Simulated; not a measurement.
# Tl chain started as a zigzag: one chain at several levels of theory

Wanted: the relaxed geometry and the open channels of the Tl chain started as a zigzag, by several methods.

Main program and level: unnamed code; DFT PBE, plane waves, PAW; relaxation of a chain's period, in the first sound run; inputs show where later runs differ.

In doubt: warnings of the run leave room for a lower electronic state, so energies may not be the lowest and differences between runs may mislead.

### Step 1. The structure

The cell holds 2 atoms: 2 Tl. Cell: a = 9.000 Å, b = 7.500 Å, c = 4.865 Å, α = 90.0°, β = 90.0°, γ = 90.0°. Vacuum lies along a and b. The structure's axis is c.

### Step 2. Relaxation of atoms and period, level PBE, cutoff 420 eV

Band widths follow the bond lengths, so the chain is relaxed first. The atoms and the third cell vector are free; the box across stays fixed as vacuum. Moments are seeded so that a magnetic state can form if it lies lower. A Fermi-Dirac smearing is set since the result may be a metal. The pressure printed is a third of the stress's trace over the whole box, vacuum included; only the stress along the axis is relaxed.

Input file input.yaml:

```yaml
crystal:
  lattice:
    - [9.0, 0.0, 0.0]
    - [0.0, 7.5, 0.0]
    - [0.0, 0.0, 4.8650412367]
  atoms:
    - { symbol: Tl, position: [0.428144769, 0.5, 0.0], spin: 0.5 }
    - { symbol: Tl, position: [0.571855231, 0.5, 0.5], spin: 0.5 }
magnetization:
  spin_polarized: true
kpoints:
  mp_grid: { grid: [1, 1, 17] }
scf:
  occupations: { method: fermi_dirac, width: 0.05 }
hamiltonian:
  xc: pbe
relax:
  cell: { fix: [a, b, alpha, beta, gamma] }
  max_steps: 60
```

Started as:

```
dft run input.yaml --threads 4 --pin off --max-ram 8192MiB --backend cpu --events-out ev --progress --plain --runs-dir out
```

Numbers of over 12 decimals in the logs are rounded to 6 here.

The program printed:

```text
Engine: dft, aarch64-unknown-linux-gnu
Pseudopotentials: kind: paw
Pseudopotential: Tl, paw, valence charge 13, recommended cutoff 420 eV (normal), Tl.paw
Functional definition: PBE
  parameter kappa = 0.804
  parameter beta = 0.066725
  exchange = pbe_x(kappa = kappa, mu = beta*pi^2/3)
  correlation = pbe_c(beta = beta)
Crystal: 2 atoms, lattice volume = 328.390 Å³
Basis set: ecut = 420 eV, 6395 PW (Γ), exchange–correlation on 128×108×72 points (8 copies of the dense FFT grid, shifted against one another)
Bands: 18, of which v1, the nominal top of the filled ones, is band 13 counted from 1 (12 counted from 0)
Symmetry: 8 space group operations
Space group: Pmma (ITA 51), of the structure as read, at distance tolerance 6.9e-5 Å
Magnetic group: BNS 51.289 (UNI 387), of the structure as read, at distance tolerance 6.9e-5 Å
k-points: 9 of 17
Non-local potential: Tl, projectors of the file, l = 0: 2, l = 1: 2, l = 2: 2, l = 3: 1
PAW form: soft (Blöchl's): semilocal exchange-correlation on the pseudo side does not see the compensation charge
PAW one-centre angular grid: Tl, 590 points (default); XC on 64 Gauss nodes
Initial density: superposition of atomic densities (neutral atoms: chi_scale 0, normalization atom)
Starting moments: Σ|m| = 1 μB on 2 of 2 sites
Initial wavefunctions: pseudopotential atomic-orbital guess
Functional: x = pbe(κ = 0.804, μ = 0.219515), c = pbe(β = 0.066725)
iter 1 solved again at ethr=1.34e-3 eV; its pass at ethr=3.10e-3 eV (dr2=3.48e-1 eV) is discarded
SCF iter   1: F=—  HF=-22886.144214 eV  |F-HF|=—  |Δ(HF+E_count)|=         —  Δρ=9.41e-3 (↑9.41e-3 ↓7.89e-3)  dr2=3.56e-1  dr2_m=1.84e-1  M=0.270 μB ∫|m|=0.270 μB  β_m=0.30  ethr=1.34e-3  ⟨swp⟩=1.0  Hψ=2064  notcnv=0
preconditioner: auto → LDOS  [metal: Δε(μ)=0.030 eV  Ē_g=12.512 eV  σ=0.050 eV  W_gap=0.15  n_scr=34 (ndim 8)  ℏωp=10.4 eV  f_vac=0.621  D(μ)=4.05/eV (n_scr^D=16)]
spin=Collinear: LDOS preconditioning applied to the charge; magnetization (m = ρ↑ − ρ↓) channel mixes plain (no charge-response kernel on spin).
SCF iter   2: F=—  HF=-22886.114362 eV  |F-HF|=—  |Δ(HF+E_count)|=   2.99e-2  Δρ=6.37e-3 (↑6.37e-3 ↓5.83e-3)  dr2=1.79e-1  dr2_m=9.30e-2  M=0.254 μB ∫|m|=0.254 μB  β_m=0.30  ethr=1.34e-3  ⟨swp⟩=2.0  Hψ=368  notcnv=0
SCF iter   3: F=—  HF=-22886.086616 eV  |F-HF|=—  |Δ(HF+E_count)|=   2.77e-2  Δρ=4.56e-3 (↑3.65e-3 ↓4.56e-3)  dr2=2.33e-2  dr2_m=4.81e-2  M=0.210 μB ∫|m|=0.210 μB  β_m=0.30  ethr=6.90e-4  ⟨swp⟩=3.0  Hψ=645  notcnv=0
SCF iter   4: F=—  HF=-22886.097049 eV  |F-HF|=—  |Δ(HF+E_count)|=   1.04e-2  Δρ=3.10e-3 (↑3.10e-3 ↓2.68e-3)  dr2=6.56e-3  dr2_m=2.44e-2  M=0.193 μB ∫|m|=0.193 μB  β_m=0.30  ethr=8.96e-5  ⟨swp⟩=2.0  Hψ=664  notcnv=0
SCF iter   5: F=—  HF=-22886.099196 eV  |F-HF|=—  |Δ(HF+E_count)|=   2.15e-3  Δρ=2.09e-3 (↑2.09e-3 ↓2.03e-3)  dr2=1.99e-3  dr2_m=1.25e-2  M=0.174 μB ∫|m|=0.174 μB  β_m=0.30  ethr=2.52e-5  ⟨swp⟩=2.8  Hψ=621  notcnv=0
SCF iter   6: F=—  HF=-22886.101240 eV  |F-HF|=—  |Δ(HF+E_count)|=   2.04e-3  Δρ=1.48e-3 (↑1.48e-3 ↓1.44e-3)  dr2=1.03e-4  dr2_m=6.39e-3  M=0.160 μB ∫|m|=0.160 μB  β_m=0.30  ethr=7.65e-6  ⟨swp⟩=2.5  Hψ=548  notcnv=0
SCF iter   7: F=—  HF=-22886.102423 eV  |F-HF|=—  |Δ(HF+E_count)|=   1.18e-3  Δρ=1.05e-3 (↑1.05e-3 ↓1.04e-3)  dr2=2.54e-5  dr2_m=3.27e-3  M=0.149 μB ∫|m|=0.149 μB  β_m=0.30  ethr=3.94e-7  ⟨swp⟩=2.4  Hψ=535  notcnv=0
Mixer restart at iter 7: flushing history
spin-set hold released at iteration 7 (site moments contracting): the magnetisation degrees of freedom join the quasi-Newton model from the next iteration; the mixer history was flushed
SCF iter   8: F=—  HF=-22886.103004 eV  |F-HF|=—  |Δ(HF+E_count)|=   5.81e-4  Δρ=7.53e-4 (↑7.53e-4 ↓7.47e-4)  dr2=1.56e-5  dr2_m=1.69e-3  M=0.138 μB ∫|m|=0.139 μB  β_m=0.65  ethr=9.77e-8  ⟨swp⟩=2.0  Hψ=372  notcnv=0
SCF iter   9: F=—  HF=-22886.103873 eV  |F-HF|=—  |Δ(HF+E_count)|=   8.69e-4  Δρ=8.57e-5 (↑8.57e-5 ↓8.00e-5)  dr2=2.17e-6  dr2_m=2.03e-5  M=0.098 μB ∫|m|=0.100 μB  β_m=0.82  ethr=6.01e-8  ⟨swp⟩=2.0  Hψ=626  notcnv=0
SCF iter  10: F=—  HF=-22886.104003 eV  |F-HF|=—  |Δ(HF+E_count)|=   1.30e-4  Δρ=6.63e-5 (↑6.63e-5 ↓6.35e-5)  dr2=8.54e-7  dr2_m=1.26e-5  M=0.080 μB ∫|m|=0.081 μB  β_m=0.91  ethr=8.33e-9  ⟨swp⟩=2.7  Hψ=583  notcnv=0
SCF iter  11: F=—  HF=-22886.104235 eV  |F-HF|=—  |Δ(HF+E_count)|=   2.32e-4  Δρ=2.41e-5 (↑2.41e-5 ↓1.88e-5)  dr2=1.71e-6  dr2_m=1.10e-6  M=0.023 μB ∫|m|=0.023 μB  β_m=0.96  ethr=3.28e-9  ⟨swp⟩=3.8  Hψ=831  notcnv=0
SCF iter  12: F=—  HF=-22886.104250 eV  |F-HF|=—  |Δ(HF+E_count)|=   1.55e-5  Δρ=1.34e-5 (↑1.32e-5 ↓1.34e-5)  dr2=4.70e-7  dr2_m=4.18e-7  M=0.014 μB ∫|m|=0.014 μB  β_m=0.98  ethr=3.28e-9  ⟨swp⟩=3.0  Hψ=617  notcnv=0
SCF iter  13: F=—  HF=-22886.104259 eV  |F-HF|=—  |Δ(HF+E_count)|=   8.53e-6  Δρ=3.84e-6 (↑3.59e-6 ↓3.84e-6)  dr2=3.05e-8  dr2_m=3.78e-8  M=0.004 μB ∫|m|=0.004 μB  β_m=0.99  ethr=3.85e-10  ⟨swp⟩=3.0  Hψ=1469  notcnv=0
SCF iter  14: F=—  HF=-22886.104260 eV  |F-HF|=—  |Δ(HF+E_count)|=   7.67e-7  Δρ=1.39e-6 (↑1.39e-6 ↓1.21e-6)  dr2=2.01e-8  dr2_m=1.87e-9  M=0.001 μB ∫|m|=0.001 μB  β_m=0.86  ethr=1.17e-10  ⟨swp⟩=4.9  Hψ=1145  notcnv=0
SCF iter  15: F=—  HF=-22886.104260 eV  |F-HF|=—  |Δ(HF+E_count)|=   2.51e-8  Δρ=3.58e-7 (↑2.74e-7 ↓3.58e-7)  dr2=2.14e-9  dr2_m=1.31e-10  M=0.000 μB ∫|m|=0.000 μB  β_m=0.91  ethr=7.75e-11  ⟨swp⟩=4.0  Hψ=928  notcnv=0
SCF iter  16: F=-22886.104260 eV  HF=-22886.104260 eV  |F-HF|=2.18e-11  |Δ(HF+E_count)|=   1.41e-9  Δρ=7.56e-8 (↑6.43e-8 ↓7.56e-8)  dr2=1.28e-10  dr2_m=1.24e-12  M=0.000 μB ∫|m|=0.000 μB  ethr=8.22e-12  ⟨swp⟩=3.0  Hψ=768  notcnv=0
WARN: the starting moments were not kept: the SCF closed with an absolute magnetisation of 2.3e-5 μB, where they sum to 1 μB in size (2 sites). That is at most 0.1 of that sum. Measured as dr2_m measures the in/out step, that magnetisation stands 1.7e-11 eV from none, at or under the dr2_threshold of 1.0e-7 eV: it is no larger than a step whose dr2_m would equal this threshold. The system may hold no moment; this SCF [...]
SCF 1 converged in 16 iterations: F = -22886.104260 eV  dr2 = 1.28e-10
  greatest PAW one-centre occupation: 0.964 electrons in one spin orbital (limit 2), on the Tl atom at site 1 (counted from 0), in its partial waves of l = 2
relax step   1: F+E_penalty+E_count = -22886.10425979 eV  Δ(F+E_penalty+E_count) = +0.000e0 eV  max|allowed force component| = 9.467e-1 eV/Å  Δτ_max = 0.0000 Å  P = +0.988 GPa  Ω = 328.390 Å³  fix = [a, b, alpha, beta, gamma]  reactions: a +0.710, b +0.137 GPa  (16 SCF iters, dr2 threshold 1.00e-7 eV, accepted)
Crystal: 2 atoms, lattice volume = 336.324 Å³
[...]
relax step   9: F+E_penalty+E_count = -22886.90584214 eV  Δ(F+E_penalty+E_count) = -2.047e-1 eV  max|allowed force component| = 4.149e-3 eV/Å  Δτ_max = 0.1060 Å  P = -0.707 GPa  Ω = 244.564 Å³  energy of the carried Pulay correction = +5.557e-3 eV  fix = [a, b, alpha, beta, gamma]  reactions: a -0.341, b +0.114 GPa  (12 SCF iters, accepted)
relax step  10: F+E_penalty+E_count = -22887.10347957 eV  Δ(F+E_penalty+E_count) = -1.976e-1 eV  max|allowed force component| = 5.667e-2 eV/Å  Δτ_max = 0.0735 Å  P = -0.764 GPa  Ω = 228.254 Å³  energy of the carried Pulay correction = +7.024e-3 eV  fix = [a, b, alpha, beta, gamma]  reactions: a -0.512, b +0.167 GPa  (10 SCF iters, accepted)
relax step  11: F+E_penalty+E_count = -22887.25519721 eV  Δ(F+E_penalty+E_count) = -1.517e-1 eV  max|allowed force component| = 6.142e-2 eV/Å  Δτ_max = 0.0792 Å  P = -0.490 GPa  Ω = 212.046 Å³  energy of the carried Pulay correction = +8.666e-3 eV  fix = [a, b, alpha, beta, gamma]  reactions: a -0.971, b +0.178 GPa  (9 SCF iters, accepted)
relax step  12: F+E_penalty+E_count = -22887.26597010 eV  Δ(F+E_penalty+E_count) = -1.077e-2 eV  max|allowed force component| = 4.955e-2 eV/Å  Δτ_max = 0.0600 Å  P = -0.099 GPa  Ω = 207.073 Å³  energy of the carried Pulay correction = +9.213e-3 eV  fix = [a, b, alpha, beta, gamma]  reactions: a -0.619, b +0.197 GPa  (9 SCF iters, accepted)
relax step  13: F+E_penalty+E_count = -22887.26734215 eV  Δ(F+E_penalty+E_count) = -1.372e-3 eV  max|allowed force component| = 1.705e-3 eV/Å  Δτ_max = 0.0234 Å  P = -0.194 GPa  Ω = 207.755 Å³  energy of the carried Pulay correction = +9.136e-3 eV  fix = [a, b, alpha, beta, gamma]  reactions: a -0.773, b +0.189 GPa  (7 SCF iters, accepted)
Basis set: ecut = 420 eV, 4049 PW (Γ), exchange–correlation on 128×108×48 points (8 copies of the dense FFT grid, shifted against one another)
Initial wavefunctions: pseudopotential atomic-orbital guess (no wavefunctions were taken with the density)
iter 1 solved again at ethr=1.29e-7 eV; its pass at ethr=3.10e-3 eV (dr2=3.36e-5 eV) is discarded
SCF iter   1: F=—  HF=-22887.265520 eV  |F-HF|=—  |Δ(HF+E_count)|=         —  Δρ=6.03e-5 (↑6.03e-5 ↓6.03e-5)  dr2=4.83e-6  dr2_m=1.94e-11  M=-0.000 μB ∫|m|=0.000 μB  β_m=0.30  ethr=1.29e-7  ⟨swp⟩=3.4  Hψ=2640  notcnv=0
preconditioner: auto → Resta (q_TF=auto, 1.930 Å⁻¹)  ε∞=2.1  [insulator: Δε(μ)=0.326 eV  Ē_g=12.526 eV  σ=0.050 eV  W_gap=0.63  n_scr=20 (ndim 8)  ℏωp=13.1 eV  f_vac=0.530  D(μ)=1.68/eV (n_scr^D=8)  ε∞_Penn≈2.1  vacuum switching on, ρ_ref=1.1e-2 e/Å³]
spin=Collinear: Resta preconditioning applied to the charge; magnetization (m = ρ↑ − ρ↓) channel mixes plain (no charge-response kernel on spin).
SCF iter   2: F=—  HF=-22887.265523 eV  |F-HF|=—  |Δ(HF+E_count)|=   3.38e-6  Δρ=4.19e-5 (↑4.19e-5 ↓4.19e-5)  dr2=2.06e-6  dr2_m=1.32e-11  M=-0.000 μB ∫|m|=0.000 μB  β_m=0.56  ethr=1.86e-8  ⟨swp⟩=1.8  Hψ=486  notcnv=0
SCF iter   3: F=—  HF=-22887.265519 eV  |F-HF|=—  |Δ(HF+E_count)|=   4.63e-6  Δρ=6.70e-6 (↑6.70e-6 ↓6.70e-6)  dr2=5.42e-8  dr2_m=3.65e-12  M=-0.000 μB ∫|m|=0.000 μB  β_m=0.67  ethr=7.90e-9  ⟨swp⟩=2.0  Hψ=560  notcnv=0
SCF iter   4: F=—  HF=-22887.265519 eV  |F-HF|=—  |Δ(HF+E_count)|=   1.69e-7  Δρ=4.60e-7 (↑4.60e-7 ↓4.56e-7)  dr2=1.60e-9  dr2_m=9.86e-13  M=-0.000 μB ∫|m|=0.000 μB  β_m=0.67  ethr=2.08e-10  ⟨swp⟩=2.5  Hψ=556  notcnv=0
SCF iter   5: F=—  HF=-22887.265519 eV  |F-HF|=—  |Δ(HF+E_count)|=  5.42e-10  Δρ=1.93e-7 (↑1.93e-7 ↓1.93e-7)  dr2=2.11e-10  dr2_m=4.87e-13  M=-0.000 μB ∫|m|=0.000 μB  β_m=0.70  ethr=6.14e-12  ⟨swp⟩=2.0  Hψ=542  notcnv=0
SCF iter   6: F=—  HF=-22887.265519 eV  |F-HF|=—  |Δ(HF+E_count)|=  6.91e-11  Δρ=7.89e-8 (↑7.89e-8 ↓7.87e-8)  dr2=3.11e-11  dr2_m=1.87e-13  M=-0.000 μB ∫|m|=0.000 μB  β_m=0.85  ethr=1.00e-12  ⟨swp⟩=2.1  Hψ=386  notcnv=0
SCF iter   7: F=-22887.265519 eV  HF=-22887.265519 eV  |F-HF|=1.82e-11  |Δ(HF+E_count)|=  3.64e-12  Δρ=1.77e-8 (↑1.77e-8 ↓1.73e-8)  dr2=1.16e-12  dr2_m=3.53e-14  M=-0.000 μB ∫|m|=0.000 μB  ethr=1.00e-12  ⟨swp⟩=5.0  Hψ=1176  notcnv=0
the starting moments were not kept: the SCF closed with an absolute magnetisation of 1.0e-6 μB, where they sum to 1 μB in size (2 sites). That is at most 0.1 of that sum. Measured as dr2_m measures the in/out step, that magnetisation stands 3.5e-14 eV from none, at or under the dr2_threshold of 2.0e-11 eV: it is no larger than a step whose dr2_m would equal this threshold.
SCF 14 converged in 7 iterations: F = -22887.265519 eV  dr2 = 1.16e-12
relax step  14: F+E_penalty+E_count = -22887.26551897 eV  Δ(F+E_penalty+E_count) = +1.823e-3 eV  max|allowed force component| = 1.714e-3 eV/Å  Δτ_max = 0.0000 Å  P = -0.207 GPa  Ω = 207.755 Å³  fix = [a, b, alpha, beta, gamma]  reactions: a -0.784, b +0.178 GPa  stress off target by 1.48e-2 GPa on what of the cell is left free  SCF on the basis re-selected at this cell (its energy is not comparable with the rows above)  (7 SCF iters)
basis re-selected at this cell: Δ(F+E_penalty+E_count) = +1.823e-3 eV, ΔP = -0.013 GPa vs the last step (what re-selecting the basis moved, of the pressure what is left beyond the Pulay correction that the steps carried, after the strain that the cell walked since its last selection, with what the two solves' SCF thresholds leave and, on support functions, any second-order correction that the steps lacked; it is no measure of the basis error at this ecutwfc). The dense FFT grid was sized anew with the basis: this SCF ran on 64×54×24 points, the steps before it on 64×54×36, so part of this shift can come from that change (see relax.cell in the input reference). [rest of the remark cut]
SCF converged after 7 iterations
Magnetization: -0.0000 μB (13.0000 up, 13.0000 down)
Absolute magnetization: 0.0000 μB (∫|ρ↑−ρ↓|, with the PAW one-centre terms)
Spin contamination: 0.0000 ħ² per cell (⟨S²⟩ above its minimum at these occupations)
Per-site moments (μB) at R_I (Å): [(-8.627780352398837e-8, 1.269613), (-8.627780354072069e-8, 1.269613)]
Free energy (F): -22887.265519 eV
Harris-Foulkes:  -22887.265519 eV  (|F-HF|=1.82e-11)
Internal energy: -22887.252030 eV  (E = F + TS)
E sigma→0 (E₀):  -22887.258774 eV
Entropy (-TS):   -0.013489 eV (-6.745 meV/atom)
Fermi energy:    0.268141 eV
--- Per-component energies (eV) ---
  E_band       = -246.832450
  E_kinetic    = 664.539191
  E_local      = -4238.665742  (includes V_loc(G=0)·N_el)
  E_nonlocal   = 634.204019
  E_hartree    = 1759.273563
  E_xc         = -459.661152
  E_vxc        = -281.553540  (∫ρ·V_xc dr)
  E_paw        = -20327.267607  (= ΣΔE_a)
  E_vpaw       = -543.903579  (= ΣTr[D̂ρ^β])
  E_aug_tail   = 0.000067  (compensation charges beyond the density's cutoff)
  E_ewald      = -919.674370
  E_smearing   = -0.013489  (= −TS)
  E_closure    = -0.000000  (closes the sum)
  Σ components = -22887.265519   (vs F -22887.265519, Δ=0.00e0)
--- Forces (eV/Å), atoms counted from 1 ---
  atom   1  Tl    -0.00171369     0.00000000     0.00000000
  atom   2  Tl     0.00171369     0.00000000     0.00000000
  max |Σ_I F_I| component: 2.17e-19 eV/Å
--- Stress (GPa, compression-positive) ---
       -0.783714       0.000000       0.000000
        0.000000       0.178448       0.000000
        0.000000       0.000000      -0.014753
  P = ⅓ Tr σ = -0.2067 GPa (-2.067 kbar)
--- Relaxed structure (13 steps of the walk, 13 accepted, 1 SCFs on fresh bases) ---
  F+E_penalty+E_count = -22887.26551897 eV   max|allowed force component| = 1.714e-3 eV/Å   (the final SCF, on the basis selected at the relaxed cell)
  cell:  # Å, volume = 207.7548 Å³
    - [9.0, 0.0, 0.0]
    - [0.0, 7.5, 0.0]
    - [0.0, 0.0, 3.077849]
  atoms:
    - { symbol: Tl, position: [0.325444, 0.5, 0.0] }
    - { symbol: Tl, position: [0.674556, 0.5, 0.500000] }
```

Wall time 31 s (4 threads of Arm Neoverse V2, shared host); peak memory 0.59 GiB; 2 min of CPU time.

The steps of the relaxation:

```
step  energy less that of the first step (eV)  largest force component (eV/Å)  pressure (GPa)  volume (Å³)
   1                                   0.0000                          0.9467            0.99       328.39
   2                                  -0.2412                          0.1793            0.18       336.32
   3                                  -0.2561                          0.0704            0.04       334.72
   4                                  -0.2703                          0.1620           -0.17       325.49
   5                                  -0.3338                          0.0162           -0.10       309.07
   6                                  -0.3605                          0.2471           -0.31       293.37
   7                                  -0.4597                          0.1201           -0.34       276.95
   8                                  -0.5968                          0.0932           -0.53       260.68
   9                                  -0.8016                          0.0041           -0.71       244.56
  10                                  -0.9992                          0.0567           -0.76       228.25
  11                                  -1.1509                          0.0614           -0.49       212.05
  12                                  -1.1617                          0.0495           -0.10       207.07
  13                                  -1.1631                          0.0017           -0.19       207.75
 14*                                  -1.1613                          0.0017           -0.21       207.75
```

Relaxation steps marked * repeat the geometry before them on a plane-wave basis chosen anew for their cell, so energy and pressure can jump there.

Forces are held to the 8 operations that the run works with; a distortion that breaks them can't arise in this run.

```
cell as run  before  after   change
      c (Å)   4.865  3.078  -36.7 %
```

The atoms that moved most (Å, along periodic axes as changes of fractional coordinates times the final cell, across vacuum about the mean position):

```
atom      dx     dy     dz  length
 Tl1  -0.924  0.000  0.000   0.924
 Tl2   0.924  0.000  0.000   0.924
```

Final coordinates:

```xyz
2
Lattice="9.0000 0.0000 0.0000 0.0000 7.5000 0.0000 0.0000 0.0000 3.0778" Properties=species:S:1:pos:R:3
Tl    2.9290    3.7500    0.0000
Tl    6.0710    3.7500    1.5389
```

This step gave:

```yaml
energy_at_zero_smearing: -22887.2588 eV
cell_length_along_the_wire: 3.078 Å
```

The cell's length comes to 3.078 Å with no moment. That is -37 % against the start, more than a small adjustment.

(Continued in part 2 of 4.)

[Logs are printed without paths, hosts, clocks, repeated set-up lines and the standing remarks that a program may print on its own settings, such as how far it seeks lower states.]

[Hosts, paths, dates, database ids (printed as entryN), source tags and the programs' standing remarks are cut or masked in the printed files.]
